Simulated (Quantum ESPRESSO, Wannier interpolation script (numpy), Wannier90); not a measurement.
# 1T CrSe2 monolayer: intrinsic Hall effects, part 3 of 3

Aim: the intrinsic anomalous Hall and Nernst conductivities of 1T CrSe2 monolayer, and how far they are converged.

Quantum ESPRESSO and Wannier90; PBE, plane waves, spinors with spin–orbit coupling; Wannier interpolation.

So far. Step 3 (Relaxation): Over 9 geometries the lattice constant goes from 3.472 to 3.455 Å and the thickness between the outer atoms from 2.97 to 3.00 Å; the total force ends at 0.011 eV/Å. Step 4 (The state with spin–orbit coupling): The run ends ferromagnetic, in the typed pattern.

## 10. Sums over the zone

Level of this step: Wannier interpolation of PBE plane-wave DFT on spinors with spin-orbit coupling, PseudoDojo norm-conserving fully relativistic potentials; rigid bands, intrinsic parts; majority spin along the axis (Wannier interpolation script (numpy)).

Now the model is summed over the zone. Several meshes show the convergence; the finer ones use the symmetry of the state to skip equivalent points.

A script takes Wannier90's subspace and gauge as they are, with no iterations of its own, and reads the exact spin matrices. Pairs of states closer than 0.02 eV are damped in the spin and orbital sums (the key broadening serves the optics alone). Meshes are rounded to multiples of the Wannier mesh, and the results are averaged over the point group, which imposes its zeros and equalities. The cell holds 16.0 Å along the normal, vacuum included. Logs give S/cm of that cell; tables and results give the sheet's conductance, and components with a current or field along the normal have no meaning. The axis is that of the majority spin, which the programs print as a positive magnetization.

File berry.in:

```
seed = w
model = wannier90
reduce_mesh = true
fermi_energy = 0.34463
temperature = 100
threads = 4
electrons = 18
moments = -0.000 0.000 2.478  0.000 -0.000 -0.160  0.000 -0.000 -0.160
meshes = 55 55 1  115 115 1  175 175 1
outer_window = -13.71 21.46
frozen_window = -13.71 3.34
broadening = 0.2
plane = -0.5 -0.5 -0.0  1 0 0  0 1 0
plane_points = 61
node_window = 0.2
node_mesh = 14
```

The run is started by

```
python berry.py berry.in
```

Output:

```text
Wannier interpolation of Berry-phase quantities

 bands 94, functions 28, k-points 25 (5 5 1), neighbours 8
 states in the outer window: 81 to 92; frozen: 23 to 25
 subspace: Omega_I = 30.0098 A^2 [...]; least singular value of the projections 3.66e-01; [...]; share on the trial orbitals 0.9688
 total spread 35.3894 A^2
   n      centre (A)                     spread (A^2)
   1    0.0000    0.0000    7.9950     2.4200
   2    0.0000    0.0000    7.9950     2.5617
   3    0.0000    0.0000    7.9950     0.7447
   4    0.0000    0.0000    7.9950     1.0899
   5    0.0000    0.0000    7.9950     0.7795
   6    0.0000    0.0000    7.9950     0.9329
[...]
sums are averaged over 12 operations of the point group (6 with time reversal)
 Fermi level of the model for 18 electrons at 100 K: 0.3194 eV (-25 meV from the typed one)
 model ready after 1 s

 anomalous Hall conductivity at the Fermi level (S/cm)
   mesh            T = 0: yz          zx          xy    |  T: yz          zx          xy       seconds   points summed
   55   55    1          0.0         0.0       168.3  |         0.0         0.0       166.8       1.3      3025
  115  115    1          0.0         0.0       162.9  |         0.0         0.0       164.0       0.6      1400
  175  175    1          0.0         0.0       161.2  |         0.0         0.0       164.7       1.2      3000
 mesh 55 55 1: spin Hall z:xy x:yz y:zx      -4.1      -3.3      -4.8; orbital     127.4     -39.0     149.3; Nernst   0.000   0.000   0.225
 mesh 115 115 1: spin Hall z:xy x:yz y:zx      -6.1      -3.3      -4.9; orbital     124.5     -38.7     153.1; Nernst   0.000   0.000   0.234
 mesh 175 175 1: spin Hall z:xy x:yz y:zx      -6.2      -3.3      -4.9; orbital     124.7     -38.7     152.9; Nernst   0.000   0.000   0.230
 largest part removed by the averaging on the shifted mesh 55 55 1 (noise of model and mesh): ahc 0, shc 1, ohc 9

 at the Fermi level, T = 100 K: states below 18.000, density of states 2.599 /eV a cell
 anomalous Nernst conductivity yz zx xy (A/(m K)):     0.000     0.000     0.230
 plasma energies xx yy zz (eV):    1.890    1.890    0.000
 spin moment of the model (muB):    0.000    0.000    2.218
 orbital moment about the atoms (muB):   0.0000   0.0000  -0.0331
 spin Hall conductivity ((hbar/e) S/cm); rows current, columns field
   x        14.5        0.0        0.0
             0.0      -14.5       -3.3
             0.0        4.9        0.0
   y         0.0      -14.5        3.3
           -14.5        0.0        0.0
            -4.9        0.0        0.0
   z         0.0       -6.2        0.0
             6.2        0.0        0.0
             0.0        0.0        0.0
 orbital (atom-centred) Hall conductivity ((hbar/e) S/cm); rows current, columns field
   x       157.8        0.0        0.0
             0.0     -157.8      -38.7
             0.0     -152.9        0.0
   y         0.0     -157.8       38.7
          -157.8        0.0        0.0
           152.9        0.0        0.0
   z         0.0      124.7        0.0
          -124.7        0.0        0.0
             0.0        0.0        0.0
[...]
curvature map on 61 x 61 points: largest |Omega| x y z (A^2)        0.2        0.2       40.3

 touching points of neighbouring bands within 0.2 eV: 0 found (0 s; the search isn't exhaustive)
    k (fractional)              lower band  E-EF (eV)  Chern number

 done after 6 s
```

Run time: 6.7 s. Hardware: 4 threads of Arm Neoverse V1, shared host; peak memory 0.2 GiB; 17 s of CPU time.

Counting electrons on the dense mesh moves the Fermi energy by -25 meV from the typed one; the mesh and smearing of the self-consistent run and the miss of the model all enter. All sums of the script use the moved value.

The model follows the run's bands within 1.5 eV of the Fermi energy to 8.2 meV r.m.s. and 52 meV at worst, inside the 50 and 400 meV that were set as limits.

On the meshes from coarse to fine the Hall conductance at 100 K reads 0.688, 0.677 and 0.680 e²/h. The last step changes it by under 1 %, so at the Fermi energy the sum has settled for this model.

On the meshes from coarse to fine the spin Hall component z:xy at 100 K reads -0.017, -0.025 and -0.026 (hbar/e) e²/h. The value is small.

T = 100 K, mesh [175, 175, 1]. Anomalous Hall conductivity, xy against shift of the Fermi energy, zero at the neutral filling:

shift of the Fermi energy (eV), anomalous Hall conductivity, xy (e²/h) and a bar from the least value:
```
    -1.50       1.03 ############################
    -1.40       0.41 #######################
    -1.35      -0.93 #############
    -1.25      -1.15 ###########
    -1.20       0.28 ######################
    -1.10      -1.38 #########
    -1.00      -2.58 
    -0.95       1.12 ############################
    -0.85      -1.07 ############
    -0.75       0.04 ####################
    -0.70       0.04 ####################
    -0.60       0.40 #######################
    -0.55       0.51 ########################
    -0.45       0.48 #######################
    -0.35       0.44 #######################
    -0.30       0.44 #######################
    -0.20       0.21 #####################
    -0.10       1.34 ##############################
    -0.05       0.94 ###########################
     0.00       0.68 #########################
     0.05       0.53 ########################
     0.10       0.43 #######################
     0.20       0.39 #######################
     0.30       0.40 #######################
     0.35       0.37 #######################
     0.45       0.24 ######################
     0.55       0.01 ####################
     0.60      -0.15 ###################
     0.70      -0.46 ################
     0.75      -0.58 ###############
     0.85      -0.64 ###############
     0.95      -0.46 ################
     1.00      -0.32 #################
     1.10      -0.03 ####################
     1.20      -0.01 ####################
     1.25      -0.01 ####################
     1.35      -0.01 ####################
     1.40      -0.01 ####################
     1.50      -0.01 ####################
```

T = 100 K, mesh [175, 175, 1]. The spin Hall conductivity, z:xy by shift of the Fermi energy, zero at the neutral filling:

```csv
shift of the Fermi energy (eV),"spin Hall conductivity, z:xy ((hbar/e) e²/h)"
-1.50,-0.362
-1.35,-0.332
-1.20,-0.393
-1.05,-0.153
-0.95,-0.812
-0.80,0.393
-0.65,0.4
-0.50,0.205
-0.35,0.085
-0.20,0.166
-0.05,-0.157
0.00,-0.026
0.05,0.064
0.20,0.178
0.35,0.205
0.50,0.262
0.65,0.274
0.80,0.3
0.95,0.234
1.05,0.073
1.20,0.001
1.35,-0.001
1.50,0.001
```

Sign(Ω) log10(1 + |Ω|/Å²), Ω along z of the filled states over k along [1.0, 0.0, 0.0] and k along [0.0, 1.0, 0.0].

Ten even steps from '_' (-1.25) to '@' (0.32), each cell a mean:
```
############################################################
############**********######################################
########**--==**##%%##++==++################################
######++__::==##%%@@@@%%**--..::++##########################
####++----++########**######**++--==****####################
##********##########******##############**##################
##**##%%@@##################%%########@@%%##################
####**##@@##****##%%##**++++**####****##@@%%****############
####**++%%##****##%%==::____..::**##****##%%**++############
######====########%%--__++%%%%++__==##########==--##########
########..++######%%++..++%%%%%%**::--##%%####**::==########
########==::**####%%##--::**%%%%%%++..++%%######++..**######
##########--==########%%==__++%%%%++__--%%########====######
############++**%%##****##**::..____::==%%##****##%%++**####
############****%%@@##****####**++++**##%%##****##@@##**####
##################%%@@########%%##################@@%%##**##
##################**##############******##########********##
####################****==--++**######**########++----++####
##########################++::..--**%%@@@@%%##==::__++######
##############################**++==++##%%##**==--**########
######################################**********############
############################################################
```
Columns: k along [1.0, 0.0, 0.0] from -0.5 to 0.5; rows upwards: k along [0.0, 1.0, 0.0] from -0.5 to 0.5.

## 11. A check by hand

The log gives 164.7 S/cm for a cell 15.99 Å high. A sheet's conductance is that value times the height: 164.7 S/cm × 15.99×10⁻⁸ cm = 2.634×10⁻⁵ S. One quantum is e²/h = 3.874×10⁻⁵ S, so the sheet carries 0.680 e²/h, whatever the vacuum.

## 12. Outcome

```
state                                                     : ferromagnetic
anomalous Hall conductivity at 100 K, σ_xy                : 0.68 e²/h
anomalous Nernst conductivity at 100 K                    : 0.37 nA/K, in doubt
spin Hall conductivity z:xy (spin:current,field) at 100 K : -0.026 (hbar/e) e²/h
Wannier functions                                         : 28, miss along the path 8.2 meV r.m.s. near the Fermi energy
```

**Reading.** At 100 K the intrinsic Hall conductivity of the sheet is 0.68 e²/h. The spin Hall conductivity z:xy is -0.026 (hbar/e) e²/h. In doubt: the Nernst value (not checked against a second model). A shift of the Fermi energy by ±0.1 eV moves the largest component between 0.433 and 1.34 e²/h, so doping, disorder or another functional can change it much. The curvature on the map reaches about 40 Å². In the results only the spin Hall component with the spin along the moments is given; where spin–orbit splittings are small, it also hangs on the damping of close pairs (0.02 eV here). Only the intrinsic part is computed; wherever there are carriers, scattering adds side-jump and skew parts of either sign. The typed magnetic state was kept; it was not shown to be the lowest, and a real sample may order otherwise.

[Logs and program files are shortened in this print: banners, set-up blocks, solver, clock and traceback lines can be left out without a mark of their own.]

[Logs are printed without paths, hosts, clocks, repeated set-up lines and the standing remarks that a program may print on its own settings, such as how far it seeks lower states.]

[Hosts, paths, dates, database ids (printed as entryN), source tags and the programs' standing remarks are cut or masked in the printed files.]

[Where a cell is said to come from a database of computed structures, the database is the Materials Project.]

[Lattice constants of own cells that a recipe calls measured were typed without a cited source.]

[This study's Quantum ESPRESSO runs used version 7.5.]
